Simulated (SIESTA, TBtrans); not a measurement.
## Green-function transport: 9 atomic layers of ZnSe(001), Se-terminated, between Au(100) leads (relaxed at zero bias, lead layers held)

Aim: how much does the transmission of 9 atomic layers of ZnSe(001), Se-terminated, between Au(100) leads (relaxed at zero bias, lead layers held) hang on the level of theory, and what does each level cost? The current runs along the third cell vector; the first and last atoms are layers of the leads.

Program: SIESTA 5.4.2 and TBtrans 5.4.2. Level of theory: PBE, numerical atomic orbitals (DZP), PseudoDojo norm-conserving files converted to PSML; other levels are named step by step, in the first sound run; inputs show where later runs differ. Results are calculated unless marked as measured.

### Step 1. The starting structure

The cell holds 35 atoms: 26 Au, 5 Se and 4 Zn. Its edges and angles: a = 4.170 Å, b = 4.170 Å, c = 39.456 Å, α = 90.0°, β = 90.0°, γ = 90.0°. Regions: left electrode layer, 8 atoms (8 Au); scattering region, 19 atoms (10 Au, 5 Se and 4 Zn); right electrode layer, 8 atoms (8 Au). The structure's axis is c.

### Step 2. Relaxation with the leads held

Contact distances set the coupling to the leads, so they are relaxed before any transport step; the lead layers are held so that they stay copies of the electrode cell.

Contents of RELAX.fdf:

```
SystemLabel RELAX
NumberOfAtoms 35
NumberOfSpecies 3
%block ChemicalSpeciesLabel
  1 79 Au
  2 34 Se
  3 30 Zn
%endblock ChemicalSpeciesLabel
LatticeConstant 1.0 Ang
%block LatticeVectors
  4.170000 0.000000 0.000000
  0.000000 4.170000 0.000000
  0.000000 0.000000 39.455663
%endblock LatticeVectors
AtomicCoordinatesFormat Ang
%block AtomicCoordinatesAndAtomicSpecies
  0.000000 0.000000 1.042500 1
  2.085000 2.085000 1.042500 1
  2.085000 0.000000 3.127500 1
  0.000000 2.085000 3.127500 1
  0.000000 0.000000 5.212500 1
  2.085000 2.085000 5.212500 1
  2.085000 0.000000 7.297500 1
  0.000000 2.085000 7.297500 1
  0.000000 0.000000 9.382500 1
  2.085000 2.085000 9.382500 1
  2.085000 0.000000 11.467500 1
  0.000000 2.085000 11.467500 1
  0.000000 0.000000 13.086875 2
  2.085000 0.000000 14.486489 3
  2.085000 2.085000 15.886103 2
  0.000000 2.085000 17.285717 3
  0.000000 0.000000 18.685331 2
  2.085000 0.000000 20.084946 3
  2.085000 2.085000 21.484560 2
  0.000000 2.085000 22.884174 3
  0.000000 0.000000 24.283788 2
  2.085000 0.000000 25.903163 1
  0.000000 2.085000 25.903163 1
  0.000000 0.000000 27.988163 1
  2.085000 2.085000 27.988163 1
  2.085000 0.000000 30.073163 1
  0.000000 2.085000 30.073163 1
  0.000000 0.000000 32.158163 1
  2.085000 2.085000 32.158163 1
  2.085000 0.000000 34.243163 1
  0.000000 2.085000 34.243163 1
  0.000000 0.000000 36.328163 1
  2.085000 2.085000 36.328163 1
  2.085000 0.000000 38.413163 1
  0.000000 2.085000 38.413163 1
%endblock AtomicCoordinatesAndAtomicSpecies
XC.Functional GGA
XC.Authors PBE
PAO.BasisSize DZP
PAO.EnergyShift 0.01 Ry
PAO.SplitNorm 0.15
Mesh.Cutoff 200 Ry
ElectronicTemperature 1200 K
Spin non-polarized
MaxSCFIterations 100
SCF.MustConverge false
SCF.DM.Tolerance 0.001
SCF.H.Tolerance 0.01 eV
SCF.Mixer.Method Pulay
SCF.Mixer.Weight 0.1
SCF.Mixer.History 8
WriteMullikenPop 1
%block kgrid.MonkhorstPack
  3 0 0 0.0
  0 3 0 0.0
  0 0 1 0.0
%endblock kgrid.MonkhorstPack
MD.TypeOfRun Broyden
MD.Steps 14
MD.MaxForceTol 0.1 eV/Ang
MD.MaxDispl 0.15 Ang
Geometry.Must.Converge false
WriteForces true
WriteMDXmol true
%block Geometry.Constraints
  atom [1 -- 8]
  atom [28 -- 35]
%endblock Geometry.Constraints
```

Launch:

```
> OMP_NUM_THREADS=1 mpirun -n 4 siesta RELAX.fdf > relax.out
```

The log of the run:

```text
[set-up: chosen lines alone; mixer, timer, moment and ruler lines and repeats of a warning are left out throughout]
                           *  WELCOME TO SIESTA  *
reinit: Reading from file RELAX.fdf
reinit: System Label: RELAX
Semicore shell(s) with  8 electrons included in the valence for Au
Semicore shell(s) with 10 electrons included in the valence for Se
Semicore shell(s) with  8 electrons included in the valence for Zn
%block PAO.Basis                 # Define Basis set
# WARNING: This information might be incomplete!
Au                    5                    # Species label, number of l-shells
 n=5   0   1                         # n, l, Nzeta
   2.437
   1.000
 n=6   0   2                         # n, l, Nzeta
   6.130      4.444
   1.000      1.000
 n=5   1   1                         # n, l, Nzeta
   2.867
   1.000
 n=6   1   1                         # n, l, Nzeta
   6.130
   1.000
 n=5   2   2                         # n, l, Nzeta
   4.668      3.122
   1.000      1.000
Se                    4                    # Species label, number of l-shells
 n=4   0   2                         # n, l, Nzeta
   4.566      3.195
   1.000      1.000
 n=4   1   2                         # n, l, Nzeta
   5.831      4.139
   1.000      1.000
 n=3   2   1                         # n, l, Nzeta
   2.360
   1.000
 n=4   2   1                         # n, l, Nzeta
   5.831
   1.000
Zn                    5                    # Species label, number of l-shells
 n=3   0   1                         # n, l, Nzeta
   2.063
   1.000
 n=4   0   2                         # n, l, Nzeta
   5.524      3.917
   1.000      1.000
 n=3   1   1                         # n, l, Nzeta
   2.281
   1.000
 n=4   1   1                         # n, l, Nzeta
   5.524
   1.000
 n=3   2   2                         # n, l, Nzeta
   3.525      2.132
   1.000      1.000
%endblock PAO.Basis
siesta: System type = bulk
initatomlists: Number of atoms, orbitals, and projectors:     35   660   812
redata: Spin configuration                          = none
redata: Mesh Cutoff                                 =   200.0000 Ry
redata: Max. number of SCF Iter                     =      100
Total number of electrons:   654.000000
siesta: k-grid: Number of k-points = 5
  [ 1 -- 8 ]
  [ 28 -- 35 ]
                        Begin Broyden opt. move =      0
Attempting to read DM from file... Failed...
InitMesh: MESH = 36 x 36 x 360 = 466560
InitMesh: Mesh cutoff (required, used) =   200.000   205.985 Ry
[...]
iscf     Eharris(eV)        E_KS(eV)     FreeEng(eV)     dDmax    Ef(eV) dHmax(eV)
   scf:    1  -143436.509019  -143829.675371  -143830.307875  1.802397  0.641969 58.070956
   scf:    2   -86814.367446  -125412.242366  -125413.711250  7.978451  1.108188**********
   scf:    3  -144566.440325  -143969.533173  -143970.128827  8.102784 -0.057076 26.265195
   scf:    4  -143812.511415  -143944.948678  -143945.430056  0.291328 -0.413177 62.159041
   scf:    5  -144005.298517  -144019.812444  -144020.327052  0.367869 -0.735807 15.203719
   scf:    6  -144047.730814  -144043.498982  -144043.997062  0.401256 -1.244007 13.060187
   scf:    7  -144033.331271  -144043.808896  -144044.303436  0.087329 -1.278014 13.221343
   scf:    8  -144051.954923  -144050.012202  -144050.494860  0.154812 -1.526148  7.396521
   scf:    9  -144051.317241  -144050.896456  -144051.368174  0.071350 -1.649508  5.673172
   scf:   10  -144051.295361  -144051.153614  -144051.628447  0.022563 -1.617549  3.888571
   scf:   11  -144051.321028  -144051.334409  -144051.811908  0.031079 -1.619326  1.108209
   scf:   12  -144051.378723  -144051.364280  -144051.845384  0.010872 -1.619390  0.406581
[... 100 or more further cycles, with the geometry moves between them ...]
   scf:    1  -144042.159315  -144048.908903  -144049.391250  0.063196 -1.775425 12.661122
   scf:    2    41146.591416   -82447.098502   -82447.668072 19.738872  0.206206**********
   scf:    3  -144566.914937  -144025.188603  -144025.635119 19.567518 -1.776841 36.662178
   scf:    4  -144047.160407  -144050.124041  -144050.592797  0.146945 -1.761659  8.476142
   scf:    5  -144052.054690  -144052.112401  -144052.592010  0.066317 -1.781844  1.853855
   scf:    6  -144052.128078  -144052.145367  -144052.627861  0.016227 -1.786883  1.422790
   scf:    7  -144052.181234  -144052.169383  -144052.652699  0.005663 -1.788587  0.887705
   scf:    8  -144052.193540  -144052.185162  -144052.669190  0.004341 -1.792377  0.388847
   scf:    9  -144052.187872  -144052.186656  -144052.670720  0.001132 -1.793477  0.289324
   scf:   10  -144052.188335  -144052.187670  -144052.671910  0.000993 -1.794517  0.195505
   scf:   11  -144052.188498  -144052.188478  -144052.672795  0.002153 -1.796862  0.009571
   scf:   12  -144052.188529  -144052.188504  -144052.672801  0.000102 -1.796915  0.004279
SCF Convergence by DM+H criterion
max |DM_out - DM_in|         :     0.0001015255
max |H_out - H_in|      (eV) :     0.0042789016
SCF cycle converged after 12 iterations
[...]
siesta: E_KS(eV) =          -144052.1885
[...]
Max    0.053920    constrained
[...]
outcoor: Relaxed atomic coordinates (Ang):
[...]
siesta: Final energy (eV):
siesta:  Band Struct. =  -22564.192994
siesta:       Kinetic =   50858.552493
siesta:       Hartree =   71292.902702
siesta:         Edftu =       0.000000
siesta:       Eso     =       0.000000
siesta:    Ext. field =       0.000000
siesta:         Exch. =  -22797.660722
siesta:         Corr. =   -1369.828598
siesta:     Bulk bias =       0.000000
siesta:   Exch.-corr. =  -24167.489320
siesta:  Ion-electron = -197709.640655
siesta:       Ion-ion =  -44326.513726
siesta:       Ekinion =       0.000000
siesta: D3 dispersion =       0.000000
siesta:         Total = -144052.188504
siesta:         Fermi =      -1.796915
[...]
WARNING: BASIS_ENTHALPY and BASIS_HARRIS_ENTHALPY files are deprecated. They will be removed in future releases.
[...]
Job completed
Job completed
```

Run time: 9.6 min. Hardware: 4 MPI ranks of Arm Neoverse N1, shared host; peak memory 0.99 GiB.

Relaxation path:

| step | energy less that of the first step (eV) |
| --- | --- |
| 1 | 0.0000 |
| 2 | -0.2846 |
| 3 | -0.6616 |
| 4 | -0.7229 |
| 5 | -0.7829 |
| 6 | -0.7905 |
| 7 | -0.8048 |
| 8 | -0.8108 |

The atoms that moved most (Å):

| atom | dx | dy | dz | length |
| --- | --- | --- | --- | --- |
| Au23 | 0.000 | 0.000 | 0.235 | 0.235 |
| Au11 | 0.000 | 0.000 | -0.229 | 0.229 |
| Se13 | 0.000 | 0.000 | 0.177 | 0.177 |
| Se21 | 0.000 | 0.000 | -0.175 | 0.175 |
| Zn14 | 0.000 | 0.000 | 0.136 | 0.136 |
| Zn20 | 0.000 | 0.000 | -0.136 | 0.136 |
| Au25 | 0.000 | 0.000 | 0.099 | 0.099 |
| Au24 | 0.000 | 0.000 | 0.091 | 0.091 |

The relaxed structure:

```xyz
35
Lattice="4.1700 0.0000 0.0000 0.0000 4.1700 0.0000 0.0000 0.0000 39.4557" Properties=species:S:1:pos:R:3 pbc="T T T"
Au    0.0000    0.0000    1.0425
Au    2.0850    2.0850    1.0425
Au    2.0850    0.0000    3.1275
Au    0.0000    2.0850    3.1275
Au    0.0000    0.0000    5.2125
Au    2.0850    2.0850    5.2125
Au    2.0850    0.0000    7.2975
Au    0.0000    2.0850    7.2975
Au    0.0000    0.0000    9.3097
Au    2.0850    2.0850    9.3034
Au    2.0850    0.0000   11.2387
Au    0.0000    2.0850   11.4061
Se    0.0000    0.0000   13.2635
Zn    2.0850    0.0000   14.6226
Se    2.0850    2.0850   15.9581
Zn    0.0000    2.0850   17.3135
Se    0.0000    0.0000   18.6855
Zn    2.0850    0.0000   20.0561
Se    2.0850    2.0850   21.4128
Zn    0.0000    2.0850   22.7482
Se    0.0000    0.0000   24.1089
Au    2.0850    0.0000   25.9693
Au    0.0000    2.0850   26.1379
Au    0.0000    0.0000   28.0796
Au    2.0850    2.0850   28.0872
Au    2.0850    0.0000   30.1239
Au    0.0000    2.0850   30.1258
Au    0.0000    0.0000   32.1582
Au    2.0850    2.0850   32.1582
Au    2.0850    0.0000   34.2432
Au    0.0000    2.0850   34.2432
Au    0.0000    0.0000   36.3282
Au    2.0850    2.0850   36.3282
Au    2.0850    0.0000   38.4132
Au    0.0000    2.0850   38.4132
```

This step gave:

```
free energy                            : -144052.6728 eV
Fermi energy                           : -1.797 eV
orbitals                               : 660
largest force component on a free atom : 0.05392 eV/Å
geometry steps                         : 9
```

The path lists 8 of the run's 9 geometries; the energy of the last one is missing from the table. From the first geometry to the last the energy changes by -0.814 eV.

### Step 3. The electrode

This step: PBE, numerical atomic orbitals (DZP), PseudoDojo norm-conserving files converted to PSML; periodic bulk run (SIESTA 5.4.2).

System of this step: principal layer of the lead. The cell holds 8 atoms: 8 Au. Its edges and angles: a = 4.170 Å, b = 4.170 Å, c = 8.340 Å, α = 90.0°, β = 90.0°, γ = 90.0°. The structure's axis is c.

First the electrode alone: a periodic run of one principal layer, saved for the self-energies. Its Fermi level is the reference for all that follows.

Contents of ELEC.fdf:

```
SystemLabel ELEC
NumberOfAtoms 8
NumberOfSpecies 3
%block ChemicalSpeciesLabel
  1 79 Au
  2 34 Se
  3 30 Zn
%endblock ChemicalSpeciesLabel
LatticeConstant 1.0 Ang
%block LatticeVectors
  4.170000 0.000000 0.000000
  0.000000 4.170000 0.000000
  0.000000 0.000000 8.340000
%endblock LatticeVectors
AtomicCoordinatesFormat Ang
%block AtomicCoordinatesAndAtomicSpecies
  0.000000 0.000000 1.042500 1
  2.085000 2.085000 1.042500 1
  2.085000 0.000000 3.127500 1
  0.000000 2.085000 3.127500 1
  0.000000 0.000000 5.212500 1
  2.085000 2.085000 5.212500 1
  2.085000 0.000000 7.297500 1
  0.000000 2.085000 7.297500 1
%endblock AtomicCoordinatesAndAtomicSpecies
XC.Functional GGA
XC.Authors PBE
PAO.BasisSize DZP
PAO.EnergyShift 0.01 Ry
PAO.SplitNorm 0.15
Mesh.Cutoff 300 Ry
ElectronicTemperature 300 K
Spin non-polarized
MaxSCFIterations 200
SCF.MustConverge true
SCF.DM.Tolerance 0.0001
SCF.H.Tolerance 0.001 eV
SCF.Mixer.Method Pulay
SCF.Mixer.Weight 0.05
SCF.Mixer.History 10
WriteMullikenPop 1
%block kgrid.MonkhorstPack
  6 0 0 0.0
  0 6 0 0.0
  0 0 12 0.0
%endblock kgrid.MonkhorstPack
Diag.ParallelOverK true
TS.HS.Save true
TS.DE.Save true
```

Launch:

```
> OMP_NUM_THREADS=1 mpirun -n 4 siesta ELEC.fdf > periodic.lead.out
```

The log of the run:

```text
[set-up: chosen lines alone; mixer, timer, moment and ruler lines and repeats of a warning are left out throughout]
                           *  WELCOME TO SIESTA  *
reinit: Reading from file ELEC.fdf
reinit: System Label: ELEC
Semicore shell(s) with  8 electrons included in the valence for Au
Semicore shell(s) with 10 electrons included in the valence for Se
Semicore shell(s) with  8 electrons included in the valence for Zn
%block PAO.Basis                 # Define Basis set
# WARNING: This information might be incomplete!
Au                    5                    # Species label, number of l-shells
 n=5   0   1                         # n, l, Nzeta
   2.437
   1.000
 n=6   0   2                         # n, l, Nzeta
   6.130      4.444
   1.000      1.000
 n=5   1   1                         # n, l, Nzeta
   2.867
   1.000
 n=6   1   1                         # n, l, Nzeta
   6.130
   1.000
 n=5   2   2                         # n, l, Nzeta
   4.668      3.122
   1.000      1.000
Se                    4                    # Species label, number of l-shells
 n=4   0   2                         # n, l, Nzeta
   4.566      3.195
   1.000      1.000
 n=4   1   2                         # n, l, Nzeta
   5.831      4.139
   1.000      1.000
 n=3   2   1                         # n, l, Nzeta
   2.360
   1.000
 n=4   2   1                         # n, l, Nzeta
   5.831
   1.000
Zn                    5                    # Species label, number of l-shells
 n=3   0   1                         # n, l, Nzeta
   2.063
   1.000
 n=4   0   2                         # n, l, Nzeta
   5.524      3.917
   1.000      1.000
 n=3   1   1                         # n, l, Nzeta
   2.281
   1.000
 n=4   1   1                         # n, l, Nzeta
   5.524
   1.000
 n=3   2   2                         # n, l, Nzeta
   3.525      2.132
   1.000      1.000
%endblock PAO.Basis
siesta: System type = bulk
initatomlists: Number of atoms, orbitals, and projectors:      8   152   200
redata: Spin configuration                          = none
redata: Mesh Cutoff                                 =   300.0000 Ry
redata: Max. number of SCF Iter                     =      200
Total number of electrons:   152.000000
siesta: k-grid: Number of k-points = 240
Attempting to read DM from file... Failed...
InitMesh: MESH = 48 x 48 x 90 = 207360
InitMesh: Mesh cutoff (required, used) =   300.000   321.851 Ry
[...]
iscf     Eharris(eV)        E_KS(eV)     FreeEng(eV)     dDmax    Ef(eV) dHmax(eV)
   scf:    1   -32185.910798   -32225.055074   -32225.065596  1.796731  0.693016 11.990292
   scf:    2   -32236.641173   -32230.953244   -32230.963551  0.103014  0.419524 10.613905
   scf:    3   -32260.927681   -32251.847213   -32251.854933  0.662901 -1.443272  0.136670
   scf:    4   -32251.781225   -32251.820534   -32251.828362  0.018868 -1.514937  0.263518
   scf:    5   -32251.868657   -32251.850413   -32251.858054  0.016492 -1.559256  0.049754
   scf:    6   -32251.846700   -32251.849534   -32251.857133  0.007368 -1.545263  0.079564
   scf:    7   -32251.851424   -32251.850924   -32251.858540  0.005021 -1.556453  0.006072
mix: Pulay -- inversion failed, > SVD [rank/size] 4 / 6
   scf:    8   -32251.850933   -32251.850933   -32251.858547  0.000454 -1.555685  0.001430
   scf:    9   -32251.850932   -32251.850932   -32251.858547  0.000003 -1.555665  0.001424
   scf:   10   -32251.850932   -32251.850932   -32251.858547  0.000007 -1.555657  0.001343
   scf:   11   -32251.850932   -32251.850932   -32251.858547  0.000006 -1.555649  0.001265
   scf:   12   -32251.850932   -32251.850932   -32251.858548  0.000097 -1.555519  0.000104
SCF Convergence by DM+H criterion
max |DM_out - DM_in|         :     0.0000974670
max |H_out - H_in|      (eV) :     0.0001039715
SCF cycle converged after 12 iterations
[...]
siesta: E_KS(eV) =           -32251.8509
[...]
Max    0.027535    constrained
[...]
siesta: Final energy (eV):
siesta:  Band Struct. =   -5007.516818
siesta:       Kinetic =    9241.665178
siesta:       Hartree =    5919.500859
siesta:         Edftu =       0.000000
siesta:       Eso     =       0.000000
siesta:    Ext. field =       0.000000
siesta:         Exch. =   -5336.336898
siesta:         Corr. =    -329.981047
siesta:     Bulk bias =       0.000000
siesta:   Exch.-corr. =   -5666.317945
siesta:  Ion-electron =  -22022.385210
siesta:       Ion-ion =  -19724.313815
siesta:       Ekinion =       0.000000
siesta: D3 dispersion =       0.000000
siesta:         Total =  -32251.850932
siesta:         Fermi =      -1.555519
[...]
WARNING: BASIS_ENTHALPY and BASIS_HARRIS_ENTHALPY files are deprecated. They will be removed in future releases.
[...]
Mulliken Atomic Populations:
Atom #   charge [q] valence [e]  Species
     1     0.000000   19.000000  Au
     2     0.000000   19.000000  Au
     3    -0.000000   19.000000  Au
     4     0.000000   19.000000  Au
     5    -0.000000   19.000000  Au
     6     0.000000   19.000000  Au
     7    -0.000000   19.000000  Au
     8    -0.000000   19.000000  Au
--------------------
 Total    -0.000000
[...]
Job completed
Job completed
```

Run time: 35 s. Hardware: 4 MPI ranks; peak memory 0.79 GiB.

This step gave:

| Quantity | Value |
| --- | --- |
| free energy | -32251.8585 eV |
| Fermi energy | -1.556 eV |
| orbitals | 152 |
| largest coupling past the next principal layer | 0 eV |

SIESTA lists orbital radii in bohr. The longest on the lead's atoms, 6.13 bohr, is 3.24 Å, so two such orbitals overlap up to 6.49 Å; the nearest atoms of layers two apart are 10.63 Å apart. The projectors of the pseudopotentials let the Hamiltonian reach a little farther than the overlap.

The open system couples each principal layer to its neighbours alone. The stored Hamiltonian has no element past the next layer.

(Part 1 of 3 ends here.)

[Logs are printed without paths, hosts, clocks, repeated set-up lines and the standing remarks that a program may print on its own settings, such as how far it seeks lower states.]

[Hosts, paths, dates, database ids (printed as entryN), source tags and the programs' standing remarks are cut or masked in the printed files.]

[The hand estimate by Mott's formula is printed only where it lies within 25 % of the full integral.]
